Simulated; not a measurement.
Records of electronic-structure calculations.

### Simulated STM of V(100)-(2x1)-Bi surface alloy

The cell holds 10 atoms: 9 V and 1 Bi. Its edges and angles: a = 6.040 Å, b = 3.020 Å, c = 23.340 Å, α = 90.0°, β = 90.0°, γ = 90.0°. Vacuum lies along c.

```yaml
method: plane-wave DFT, PBEsol, built-in PAW; Tersoff-Hamann images (and 3 further levels or steps)
program: unnamed code
settings_of_one_run: cutoff 420 eV, 10×20×1 k-mesh, Fermi-Dirac occupations, smearing width 0.05 eV, surface V(100)-(2x1)-Bi surface alloy, biases (-0.1, -0.5, -1, 0.1, 0.5, 1) V, heights (3, 5) Å, PAW set soft 2
cost: 6 runs, 8.6 min in all on 4 threads of Intel Xeon Platinum 8375C at 2.90GHz (Ice Lake), shared host (the runs of this entry)
notes: This run has no spin polarisation, although V can carry a moment. The program’s warnings: xc potential rough in thin density. Windows of 0.1 eV or less hold few states of the mesh, so their images are sensitive to sampling. The in-plane cell was held at the value typed in, not relaxed. The main runs have no spin polarisation; a magnetic state could lie lower and would change these results. Spin-orbit coupling is left out, which matters for the bands of elements this heavy.
work_function: 3.68 eV
filled_states_sample_bias_minus_0p1_v_setpoint_the_mean_density_at_3_a: corrugation 0.24 Å, highest 1.5 Å off the nearest upper atom (V)
filled_states_sample_bias_minus_0p1_v_setpoint_the_mean_density_at_5_a: corrugation 0.040 Å, highest over Bi
filled_states_sample_bias_minus_0p5_v_setpoint_the_mean_density_at_3_a: corrugation 0.43 Å, highest over Bi
filled_states_sample_bias_minus_0p5_v_setpoint_the_mean_density_at_5_a: corrugation 0.28 Å, highest over Bi
filled_states_sample_bias_minus_1_v_setpoint_the_mean_density_at_3_a: corrugation 0.42 Å, highest over Bi
filled_states_sample_bias_minus_1_v_setpoint_the_mean_density_at_5_a: corrugation 0.24 Å, highest over Bi
empty_states_sample_bias_plus_0p1_v_setpoint_the_mean_density_at_3_a: corrugation 0.44 Å, highest 1.5 Å off the nearest upper atom (V)
empty_states_sample_bias_plus_0p1_v_setpoint_the_mean_density_at_5_a: corrugation 0.27 Å, highest 0.8 Å off the nearest upper atom (V)
empty_states_sample_bias_plus_0p5_v_setpoint_the_mean_density_at_3_a: corrugation 0.28 Å, highest over Bi
empty_states_sample_bias_plus_0p5_v_setpoint_the_mean_density_at_5_a: corrugation 0.11 Å, highest over Bi
empty_states_sample_bias_plus_1_v_setpoint_the_mean_density_at_3_a: corrugation 0.17 Å, highest over Bi
empty_states_sample_bias_plus_1_v_setpoint_the_mean_density_at_5_a: corrugation 0.072 Å, highest over V
```

The bright spots lie over a site between the upper atoms or, by bias and height, over Bi in the filled states and over a site between the upper atoms or, by bias and height, over a point to the side of V or, by bias and height, over Bi or, by bias and height, over V in the empty states, with corrugations from 0.040 to 0.44 Å. Between 3 and 5 Å the density falls as exp(−2κz) with κ from 0.96 to 1.16 Å⁻¹, so the current drops by a factor of 6.8 to 10 per ångström.

[Logs are printed without paths, hosts, clocks, repeated set-up lines and the standing remarks that a program may print on its own settings, such as how far it seeks lower states.]

[Hosts, paths, dates, database ids (printed as entryN), source tags and the programs' standing remarks are cut or masked in the printed files.]
